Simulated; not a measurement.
# BaS (001) on Ta(100): work function and capacitance

Aim: how a film of BaS (001) changes the work function of Ta(100), and how thick it looks to a field.

Method: plane-wave DFT, PBE-D3(BJ), built-in PAW.

**1. The starting structure**

The cell holds 10 atoms: 10 Ta. Its edges and angles: a = 4.518 Å, b = 4.518 Å, c = 24.810 Å, α = 90.0°, β = 90.0°, γ = 90.0°. Vacuum lies along c.

**2. The bare metal**

The metal alone, strained to the film's lattice, gives the work function from which the change is counted. The dipole correction removes the false field that a one-sided slab makes across the periodic vacuum, so each face gets a flat vacuum level of its own.

input.yaml

```yaml
crystal:
  lattice:
    - [4.51841233, 0.0, 0.0]
    - [0.0, 4.51841233, 0.0]
    - [0.0, 0.0, 24.8099464147]
  atoms:
    - { symbol: Ta, position: [0.0, 0.0, 0.3627577363] }
    - { symbol: Ta, position: [0.5, 0.5, 0.3627577363] }
    - { symbol: Ta, position: [0.0, 0.5, 0.4313788682] }
    - { symbol: Ta, position: [0.5, 0.0, 0.4313788682] }
    - { symbol: Ta, position: [0.0, 0.0, 0.5] }
    - { symbol: Ta, position: [0.5, 0.5, 0.5] }
    - { symbol: Ta, position: [0.0, 0.5, 0.5686211318] }
    - { symbol: Ta, position: [0.5, 0.0, 0.5686211318] }
    - { symbol: Ta, position: [0.0, 0.0, 0.6372422637] }
    - { symbol: Ta, position: [0.5, 0.5, 0.6372422637] }
kpoints:
  mp_grid: { grid: [8, 8, 1] }
hamiltonian:
  xc: pbe
  dispersion: d3bj
scf:
  occupations: { method: fermi_dirac, width: 0.1 }
  convergence: { dr2_threshold: 1.0e-09 }
efield:
  axis: 3
  dipole_correction: true
  ramp_position: 0.97
  ramp_width: 0.06
relax:
  f_tol: 0.01
  max_steps: 90
  constraints: [{ sites: [0, 1, 2, 3] }]
output:
  write_potential: true
  write_density: true
  volumetric_format: npy
```

On the command line:

```
> dft run input.yaml --threads 4 --pin off --max-ram 12288MiB --backend cpu --events-out ev --progress --plain --runs-dir out
```

Numbers of over 12 decimals in the logs are rounded to 6 here.

Output:

```text
Engine: dft, aarch64-unknown-linux-gnu
Pseudopotentials: kind: paw
Pseudopotential: Ta, paw, valence charge 13, recommended cutoff 420 eV (normal), Ta.paw
Functional definition: PBE
  parameter kappa = 0.804
  parameter beta = 0.066725
  exchange = pbe_x(kappa = kappa, mu = beta*pi^2/3)
  correlation = pbe_c(beta = beta)
Crystal: 10 atoms, lattice volume = 506.521 Å³
Basis set: ecut = 420 eV, 9947 PW (Γ), exchange–correlation on 64×64×360 points (8 copies of the dense FFT grid, shifted against one another)
Bands: 78, of which v1, the nominal top of the filled ones, is band 65 counted from 1 (64 counted from 0)
Symmetry: 16 space group operations
k-points: 15 of 64
Non-local potential: Ta, projectors of the file, l = 0: 3, l = 1: 2, l = 2: 2, l = 3: 1
PAW form: soft (Blöchl's): semilocal exchange-correlation on the pseudo side does not see the compensation charge
PAW one-centre angular grid: Ta, 590 points (default); XC on 64 Gauss nodes
Initial density: superposition of atomic densities (neutral atoms: chi_scale 0, normalization atom), corrected by the library's trained network
Initial wavefunctions: pseudopotential atomic-orbital guess
Functional: x = pbe(κ = 0.804, μ = 0.219515), c = pbe(β = 0.066725)
SCF iter   1: F=—  HF=-99320.418999 eV  |F-HF|=—  |Δ(HF+E_count)|=         —  Δρ=9.32e-3  dr2=6.23e0  ethr=1.77e-3  p=-0.000 e·Å  D=-5.35e-14 V/Å  ΔV_dip=0.00 eV  dr2_dipole=1.26e-7  V_vac-E_F(+/−)=4.23/4.23 eV  ⟨swp⟩=9.4  Hψ=5634  notcnv=0
efield: sawtooth ramp at fractional position 0.9700 (set: `efield.ramp_position`, or a place that a band, a saddle search or an elastic batch's reference lends), width 0.0600; the density the first Hamiltonian is built on has a dipole p = -0.000 e·Å; the dipole correction subtracts the counter field D = -5.35e-14 V/Å, which shifts the + side's vacuum level by +0.00 eV against the − side's; the planar-averaged density in the ramp window peaks in size at 3.8e-5 e/Å³
preconditioner: auto → LDOS  [metal: Δε(μ)=0.004 eV  Ē_g=3.494 eV  σ=0.100 eV  W_gap=0.01  n_scr=96 (ndim 8)  ℏωp=11.7 eV  f_vac=0.560  D(μ)=11.00/eV (n_scr^D=62)  β→1.0]
SCF iter   2: F=—  HF=-99320.182500 eV  |F-HF|=—  |Δ(HF+E_count)|=   2.36e-1  Δρ=3.93e-3  dr2=6.99e-1  ethr=1.77e-3  p=-0.000 e·Å  D=-3.19e-6 V/Å  ΔV_dip=0.00 eV  dr2_dipole=8.98e-8  V_vac-E_F(+/−)=4.07/4.07 eV  ⟨swp⟩=3.5  Hψ=1777  notcnv=0
SCF iter   3: F=—  HF=-99320.165203 eV  |F-HF|=—  |Δ(HF+E_count)|=   1.73e-2  Δρ=7.26e-4  dr2=1.41e-2  ethr=5.38e-4  p=-0.000 e·Å  D=-4.27e-7 V/Å  ΔV_dip=0.00 eV  dr2_dipole=2.19e-8  V_vac-E_F(+/−)=4.11/4.11 eV  ⟨swp⟩=2.2  Hψ=1371  notcnv=0
SCF iter   4: F=—  HF=-99320.166235 eV  |F-HF|=—  |Δ(HF+E_count)|=   1.03e-3  Δρ=2.18e-4  dr2=6.74e-4  ethr=1.09e-5  p=-0.000 e·Å  D=-4.59e-7 V/Å  ΔV_dip=0.00 eV  dr2_dipole=1.09e-11  V_vac-E_F(+/−)=4.12/4.12 eV  ⟨swp⟩=2.0  Hψ=1520  notcnv=0
SCF iter   5: F=—  HF=-99320.166334 eV  |F-HF|=—  |Δ(HF+E_count)|=   9.89e-5  Δρ=6.40e-5  dr2=7.76e-5  ethr=5.18e-7  p=-0.000 e·Å  D=-3.83e-8 V/Å  ΔV_dip=0.00 eV  dr2_dipole=4.61e-12  V_vac-E_F(+/−)=4.13/4.13 eV  ⟨swp⟩=2.5  Hψ=1599  notcnv=0
SCF iter   6: F=—  HF=-99320.166448 eV  |F-HF|=—  |Δ(HF+E_count)|=   1.15e-4  Δρ=1.37e-5  dr2=3.91e-6  ethr=5.97e-8  p=-0.000 e·Å  D=-7.42e-8 V/Å  ΔV_dip=0.00 eV  dr2_dipole=1.27e-12  V_vac-E_F(+/−)=4.13/4.13 eV  ⟨swp⟩=2.2  Hψ=1656  notcnv=0
SCF iter   7: F=—  HF=-99320.166719 eV  |F-HF|=—  |Δ(HF+E_count)|=   2.71e-4  Δρ=4.70e-6  dr2=5.41e-7  ethr=3.01e-9  p=0.000 e·Å  D=2.50e-8 V/Å  ΔV_dip=-0.00 eV  dr2_dipole=8.80e-13  V_vac-E_F(+/−)=4.14/4.14 eV  ⟨swp⟩=2.9  Hψ=2296  notcnv=0
SCF iter   8: F=—  HF=-99320.166719 eV  |F-HF|=—  |Δ(HF+E_count)|=   7.06e-8  Δρ=1.74e-6  dr2=4.54e-8  ethr=4.16e-10  p=0.000 e·Å  D=2.53e-9 V/Å  ΔV_dip=-0.00 eV  dr2_dipole=3.84e-15  V_vac-E_F(+/−)=4.14/4.14 eV  ⟨swp⟩=2.4  Hψ=2002  notcnv=0
SCF iter   9: F=—  HF=-99320.166719 eV  |F-HF|=—  |Δ(HF+E_count)|=   1.86e-8  Δρ=3.69e-7  dr2=2.01e-9  ethr=3.49e-11  p=0.000 e·Å  D=9.31e-10 V/Å  ΔV_dip=-0.00 eV  dr2_dipole=7.02e-16  V_vac-E_F(+/−)=4.14/4.14 eV  ⟨swp⟩=2.4  Hψ=1990  notcnv=0
SCF iter  10: F=-99320.166719 eV  HF=-99320.166719 eV  |F-HF|=3.06e-10  |Δ(HF+E_count)|=   1.83e-9  Δρ=1.09e-7  dr2=2.84e-10  ethr=1.00e-12  p=0.000 e·Å  D=8.29e-10 V/Å  ΔV_dip=-0.00 eV  dr2_dipole=5.28e-15  V_vac-E_F(+/−)=4.14/4.14 eV  ⟨swp⟩=10.1  Hψ=7930  notcnv=0
SCF 1 converged in 10 iterations: F = -99320.166719 eV  dr2 = 2.84e-10
  greatest PAW one-centre occupation: 1.000 electrons in one spin orbital (limit 2), on the Ta atom at site 5 (counted from 0), in its partial waves of l = 0
relax step   1: F+E_penalty+E_count = -99320.16671939 eV  Δ(F+E_penalty+E_count) = +0.000e0 eV  max|allowed force component| = 8.115e-1 eV/Å  Δτ_max = 0.0000 Å  (10 SCF iters, accepted)
Initial density: handed on by an earlier stage of this run
Initial wavefunctions: those handed on with the density
SCF iter   1: F=—  HF=-99320.659060 eV  |F-HF|=—  |Δ(HF+E_count)|=         —  Δρ=1.53e-2  dr2=1.57e1  ethr=3.10e-3  p=-0.000 e·Å  D=-1.06e-6 V/Å  ΔV_dip=0.00 eV  dr2_dipole=3.06e0  V_vac-E_F(+/−)=4.20/4.20 eV  ⟨swp⟩=7.1  Hψ=3017  notcnv=0
efield: sawtooth ramp at fractional position 0.9700 (set: `efield.ramp_position`, or a place that a band, a saddle search or an elastic batch's reference lends), width 0.0600; the density the first Hamiltonian is built on has a dipole p = -0.000 e·Å; the dipole correction subtracts the counter field D = -1.06e-6 V/Å, which shifts the + side's vacuum level by +0.00 eV against the − side's; the planar-averaged density in the ramp window peaks in size at 5.2e-6 e/Å³
preconditioner: auto → LDOS  [metal: Δε(μ)=0.012 eV  Ē_g=3.471 eV  σ=0.100 eV  W_gap=0.03  n_scr=96 (ndim 8)  ℏωp=11.7 eV  f_vac=0.558  D(μ)=13.00/eV (n_scr^D=96)  β→1.0]
SCF iter   2: F=—  HF=-99320.138525 eV  |F-HF|=—  |Δ(HF+E_count)|=   5.21e-1  Δρ=5.16e-3  dr2=1.09e0  ethr=3.10e-3  p=0.028 e·Å  D=9.91e-3 V/Å  ΔV_dip=-0.25 eV  dr2_dipole=4.21e-1  V_vac-E_F(+/−)=3.98/4.22 eV  ⟨swp⟩=3.3  Hψ=1885  notcnv=0
SCF iter   3: F=—  HF=-99320.127873 eV  |F-HF|=—  |Δ(HF+E_count)|=   1.07e-2  Δρ=3.16e-3  dr2=2.06e-1  ethr=8.41e-4  p=0.014 e·Å  D=5.02e-3 V/Å  ΔV_dip=-0.12 eV  dr2_dipole=2.77e-4  V_vac-E_F(+/−)=4.03/4.15 eV  ⟨swp⟩=3.1  Hψ=2075  notcnv=0
SCF iter   4: F=—  HF=-99320.096115 eV  |F-HF|=—  |Δ(HF+E_count)|=   3.18e-2  Δρ=5.87e-4  dr2=8.47e-3  ethr=1.59e-4  p=0.022 e·Å  D=8.00e-3 V/Å  ΔV_dip=-0.20 eV  dr2_dipole=1.91e-3  V_vac-E_F(+/−)=3.95/4.14 eV  ⟨swp⟩=2.1  Hψ=2071  notcnv=0
[...]
SCF iter   9: F=—  HF=-99320.259811 eV  |F-HF|=—  |Δ(HF+E_count)|=  3.06e-10  Δρ=1.34e-6  dr2=4.77e-8  ethr=4.76e-10  p=0.013 e·Å  D=4.48e-3 V/Å  ΔV_dip=-0.11 eV  dr2_dipole=3.18e-9  V_vac-E_F(+/−)=4.03/4.14 eV  ⟨swp⟩=2.5  Hψ=1922  notcnv=0
SCF iter  10: F=—  HF=-99320.259811 eV  |F-HF|=—  |Δ(HF+E_count)|=   4.64e-9  Δρ=4.33e-7  dr2=1.10e-9  ethr=3.67e-11  p=0.013 e·Å  D=4.48e-3 V/Å  ΔV_dip=-0.11 eV  dr2_dipole=4.44e-12  V_vac-E_F(+/−)=4.03/4.14 eV  ⟨swp⟩=2.8  Hψ=2371  notcnv=0
SCF iter  11: F=-99320.259811 eV  HF=-99320.259811 eV  |F-HF|=2.33e-10  |Δ(HF+E_count)|=   1.91e-9  Δρ=1.66e-7  dr2=3.99e-10  ethr=1.00e-12  p=0.013 e·Å  D=4.48e-3 V/Å  ΔV_dip=-0.11 eV  dr2_dipole=3.04e-11  V_vac-E_F(+/−)=4.03/4.14 eV  ⟨swp⟩=9.4  Hψ=7954  notcnv=0
SCF 3 converged in 11 iterations: F = -99320.259811 eV  dr2 = 3.99e-10
relax step   3: F+E_penalty+E_count = -99320.25981100 eV  Δ(F+E_penalty+E_count) = -9.309e-2 eV  max|allowed force component| = 5.404e-2 eV/Å  Δτ_max = 0.0789 Å  (11 SCF iters, accepted)
[...]
relax step   4: F+E_penalty+E_count = -99320.26035486 eV  Δ(F+E_penalty+E_count) = -5.439e-4 eV  max|allowed force component| = 1.586e-2 eV/Å  Δτ_max = 0.0074 Å  (8 SCF iters, accepted)
SCF iter   1: F=—  HF=-99320.260024 eV  |F-HF|=—  |Δ(HF+E_count)|=         —  Δρ=1.33e-4  dr2=6.46e-4  ethr=7.04e-6  p=0.014 e·Å  D=5.02e-3 V/Å  ΔV_dip=-0.12 eV  dr2_dipole=2.82e-5  V_vac-E_F(+/−)=4.01/4.14 eV  ⟨swp⟩=1.1  Hψ=1473  notcnv=0
efield: sawtooth ramp at fractional position 0.9700 (set: `efield.ramp_position`, or a place that a band, a saddle search or an elastic batch's reference lends), width 0.0600; the density the first Hamiltonian is built on has a dipole p = 0.014 e·Å; the dipole correction subtracts the counter field D = 5.02e-3 V/Å, which shifts the + side's vacuum level by -0.12 eV against the − side's; the planar-averaged density in the ramp window peaks in size at 3.5e-6 e/Å³
preconditioner: auto → LDOS  [metal: Δε(μ)=0.021 eV  Ē_g=3.444 eV  σ=0.100 eV  W_gap=0.05  n_scr=96 (ndim 8)  ℏωp=11.7 eV  f_vac=0.560  D(μ)=11.74/eV (n_scr^D=80)  β→1.0]
SCF iter   2: F=—  HF=-99320.259987 eV  |F-HF|=—  |Δ(HF+E_count)|=   3.70e-5  Δρ=6.09e-5  dr2=1.09e-4  ethr=4.97e-7  p=0.014 e·Å  D=4.85e-3 V/Å  ΔV_dip=-0.12 eV  dr2_dipole=4.45e-5  V_vac-E_F(+/−)=4.02/4.14 eV  ⟨swp⟩=2.0  Hψ=1598  notcnv=0
SCF iter   3: F=—  HF=-99320.259993 eV  |F-HF|=—  |Δ(HF+E_count)|=   5.27e-6  Δρ=2.30e-5  dr2=1.74e-5  ethr=8.42e-8  p=0.014 e·Å  D=4.94e-3 V/Å  ΔV_dip=-0.12 eV  dr2_dipole=3.89e-8  V_vac-E_F(+/−)=4.02/4.14 eV  ⟨swp⟩=2.0  Hψ=1836  notcnv=0
SCF iter   4: F=—  HF=-99320.260120 eV  |F-HF|=—  |Δ(HF+E_count)|=   1.27e-4  Δρ=5.56e-6  dr2=1.02e-6  ethr=1.34e-8  p=0.014 e·Å  D=4.93e-3 V/Å  ΔV_dip=-0.12 eV  dr2_dipole=1.15e-7  V_vac-E_F(+/−)=4.02/4.14 eV  ⟨swp⟩=2.1  Hψ=1745  notcnv=0
SCF iter   5: F=—  HF=-99320.260392 eV  |F-HF|=—  |Δ(HF+E_count)|=   2.72e-4  Δρ=1.48e-6  dr2=9.07e-8  ethr=7.87e-10  p=0.014 e·Å  D=4.92e-3 V/Å  ΔV_dip=-0.12 eV  dr2_dipole=1.16e-8  V_vac-E_F(+/−)=4.02/4.14 eV  ⟨swp⟩=1.9  Hψ=1569  notcnv=0
SCF iter   6: F=—  HF=-99320.260392 eV  |F-HF|=—  |Δ(HF+E_count)|=   2.42e-8  Δρ=2.73e-7  dr2=1.18e-9  ethr=6.97e-11  p=0.014 e·Å  D=4.92e-3 V/Å  ΔV_dip=-0.12 eV  dr2_dipole=2.11e-10  V_vac-E_F(+/−)=4.02/4.14 eV  ⟨swp⟩=2.1  Hψ=1737  notcnv=0
SCF iter   7: F=-99320.260392 eV  HF=-99320.260392 eV  |F-HF|=1.75e-10  |Δ(HF+E_count)|=   1.94e-9  Δρ=7.88e-8  dr2=1.23e-10  ethr=1.00e-12  p=0.014 e·Å  D=4.92e-3 V/Å  ΔV_dip=-0.12 eV  dr2_dipole=4.51e-11  V_vac-E_F(+/−)=4.02/4.14 eV  ⟨swp⟩=9.4  Hψ=7993  notcnv=0
SCF 5 converged in 7 iterations: F = -99320.260392 eV  dr2 = 1.23e-10
relax step   5: F+E_penalty+E_count = -99320.26039199 eV  Δ(F+E_penalty+E_count) = -3.714e-5 eV  max|allowed force component| = 2.108e-4 eV/Å  Δτ_max = 0.0016 Å  (7 SCF iters, accepted)
NSCF: frozen V_eff on 15 k-points
the search or the solves at the SCF's close seem to have found levels that the self-consistency loop had missed (the run counts 2). By its estimate they hold under 1e-12 electrons; where the run keeps them, the occupations were computed again with them
WARN: The output density's exchange-correlation potential varies sharply where the density is thin. Do not read a vacuum level from v_tot or v_xc, or from such a field of the output density. On a cell that repeats whose density bears no net charge and no dipole along the vacuum's axis use v_es (v_loc + v_h of the components); under efield.dipole_correction with no amplitude use v_es + v_field, which holds any externa [...]
SCF converged after 7 iterations
Free energy (F): -99320.260392 eV
Harris-Foulkes:  -99320.260392 eV  (|F-HF|=1.75e-10)
Internal energy: -99319.872614 eV  (E = F + TS)
E sigma→0 (E₀):  -99320.066503 eV
Entropy (-TS):   -0.387778 eV (-38.778 meV/atom)
Fermi energy:    4.279054 eV
Dipole field:    D = 0.004924 V/Å  (p = 0.013783 e·Å, saw-weighted, corrected)
Work function:   Φ+ = 4.0169 eV   Φ− = 4.1390 eV
Levels:          The Fermi level and band energies are counted from a zero that moves with the ramp; work functions are not
--- Per-component energies (eV) ---
  E_band       = -2949.646922
  E_kinetic    = 3652.217431
  E_local      = -140924.861078  (includes V_loc(G=0)·N_el)
  E_nonlocal   = 150.738116
  E_hartree    = 68665.728040
  E_xc         = -2177.511120
  E_vxc        = -2030.893851  (∫ρ·V_xc dr)
  E_paw        = -83965.905825  (= ΣΔE_a)
  E_vpaw       = -1128.307578  (= ΣTr[D̂ρ^β])
  E_aug_tail   = 0.001451  (compensation charges beyond the density's cutoff)
  E_efield     = 0.000034  (sawtooth field / dipole correction)
  E_vefield    = 0.002856  (∫n·V_field dr)
  E_ewald      = 55284.447602
  E_disp       = -4.727266  (pairwise vdW)
  E_smearing   = -0.387778  (= −TS)
  E_closure    = 0.000000  (closes the sum)
  Σ components = -99320.260392   (vs F -99320.260392, Δ=0.00e0)
--- Forces (eV/Å), atoms counted from 1 ---
  atom   1  Ta     0.00000000     0.00000000     0.81042416
  atom   2  Ta     0.00000000    -0.00000000     0.81042416
  atom   3  Ta     0.00000000     0.00000000    -0.81052308
  atom   4  Ta     0.00000000     0.00000000    -0.81052308
  atom   5  Ta     0.00000000    -0.00000000    -0.00021081
  atom   6  Ta     0.00000000     0.00000000    -0.00021081
  atom   7  Ta    -0.00000000     0.00000000     0.00017677
  atom   8  Ta    -0.00000000    -0.00000000     0.00017677
  atom   9  Ta    -0.00000000    -0.00000000     0.00012719
  atom  10  Ta    -0.00000000     0.00000000     0.00012719
  max |Σ_I F_I| component: 1.16e-5 eV/Å
--- Band table (eV; the first three rows and the last of 15) ---
  k-point 0: bands = [... 61 lower, 4.5168, 4.5168, 4.6015, 4.6015, 4.8376, 4.8888, 4.8888, 5.4814, ... 9 higher]
  k-point 1: bands = [... 61 lower, 4.1560, 4.2558, 4.3718, 4.6178, 4.7663, 4.7986, 4.9218, 5.3029, ... 9 higher]
  k-point 2: bands = [... 61 lower, 3.7612, 3.9202, 3.9369, 4.4376, 4.5442, 4.6832, 4.8212, 5.0819, ... 9 higher]
  k-point 14: bands = [... 61 lower, 3.7727, 3.9961, 3.9961, 4.0824, 4.0824, 4.6492, 4.6492, 4.8239, ... 9 higher]
--- Relaxed structure (5 steps of the walk, 4 accepted, 0 SCFs on fresh bases) ---
  F+E_penalty+E_count = -99320.26039199 eV   max|allowed force component| = 2.108e-4 eV/Å
  atoms:
    - { symbol: Ta, position: [0.0, 0.0, 0.3627577363] }
    - { symbol: Ta, position: [0.5, 0.5, 0.3627577363] }
    - { symbol: Ta, position: [0.0, 0.5, 0.4313788682] }
    - { symbol: Ta, position: [0.5, 0.0, 0.4313788682] }
    - { symbol: Ta, position: [0, 0, 0.500877] }
    - { symbol: Ta, position: [0.5, 0.5, 0.500877] }
    - { symbol: Ta, position: [0, 0.5, 0.570276] }
    - { symbol: Ta, position: [0.5, 0, 0.570276] }
    - { symbol: Ta, position: [0, 0, 0.633832] }
    - { symbol: Ta, position: [0.5, 0.5, 0.633832] }
```

Wall time 84 s (4 threads of Arm Neoverse V1, shared host); peak memory 1.2 GiB.

The steps of the relaxation:

```tsv
step	energy less that of the first step (eV)	largest force component (eV/Å)
1	0.0000	0.8115
2	0.0710	1.4214
3	-0.0931	0.0540
4	-0.0936	0.0159
5	-0.0937	0.0002
```

Relaxation step 2 was tried and not accepted.

The run keeps the 16 symmetry operations that it works with, so distortions that break them were not tested.

The atoms that moved most (Å):

```tsv
atom	dx	dy	dz	length
Ta9	0.000	0.000	-0.085	0.085
Ta10	0.000	0.000	-0.085	0.085
Ta7	0.000	0.000	0.041	0.041
Ta8	0.000	0.000	0.041	0.041
Ta5	0.000	0.000	0.022	0.022
Ta6	0.000	0.000	0.022	0.022
```

This step gave:

```yaml
energy_at_zero_smearing: -99320.0665 eV
work_function_upper_face: 4.017 eV
work_function_lower_face: 4.139 eV
dipole_along_the_normal: 0.01378 e·Å
step_between_the_vacuum_levels: -0.1222 eV
```

Running mean over 1.702 and then 3.195 Å of the planar mean; the ramp of the sawtooth is left out. Table of electron's electrostatic potential energy less the Fermi level by z:

z (Å), electron's electrostatic potential energy less the Fermi level (eV) and a bar from the least value:
```
      3.5        4.1 ##############################
      4.0        4.1 ##############################
      4.5        4.1 ##############################
      5.0        4.1 ##############################
      5.5        3.9 ##############################
      6.0        3.6 #############################
      6.5        2.7 ###########################
      7.0        1.0 ########################
      7.5       -1.2 ####################
      8.0       -3.5 ###############
      8.5       -5.7 ###########
      9.0       -7.8 ######
      9.5       -9.5 ###
     10.0      -10.4 #
     10.5      -10.7 #
     11.0      -10.6 #
     11.5      -10.6 #
     12.0      -10.6 #
     12.5      -10.6 #
     13.0      -10.7 #
     13.5      -10.9 
     14.0      -11.1 
     14.5      -11.0 
     15.0      -10.4 #
     15.5       -9.1 ####
     16.0       -7.1 ########
     16.5       -4.8 ############
     17.0       -2.3 #################
     17.5        0.0 ######################
     18.0        1.9 ##########################
     18.5        3.2 ############################
     19.0        3.7 #############################
     19.5        3.9 ##############################
     20.0        4.0 ##############################
     20.5        4.0 ##############################
     21.0        4.0 ##############################
     21.5        4.0 ##############################
```

The relaxation took 5 steps and lowered the energy by 0.094 eV; the largest force on the free atoms ends at 2.1e-4 eV/Å.

The work function of the upper face is 4.02 eV.

[end of part 1 of 4]

[Logs are printed without paths, hosts, clocks, repeated set-up lines and the standing remarks that a program may print on its own settings, such as how far it seeks lower states.]

[Hosts, paths, dates, database ids (printed as entryN), source tags and the programs' standing remarks are cut or masked in the printed files.]

[Maps of the electrostatic potential energy from the program leave out the sawtooth potential of an applied field or a dipole correction, so their vacuum need not be flat; planar profiles and work functions include it.]
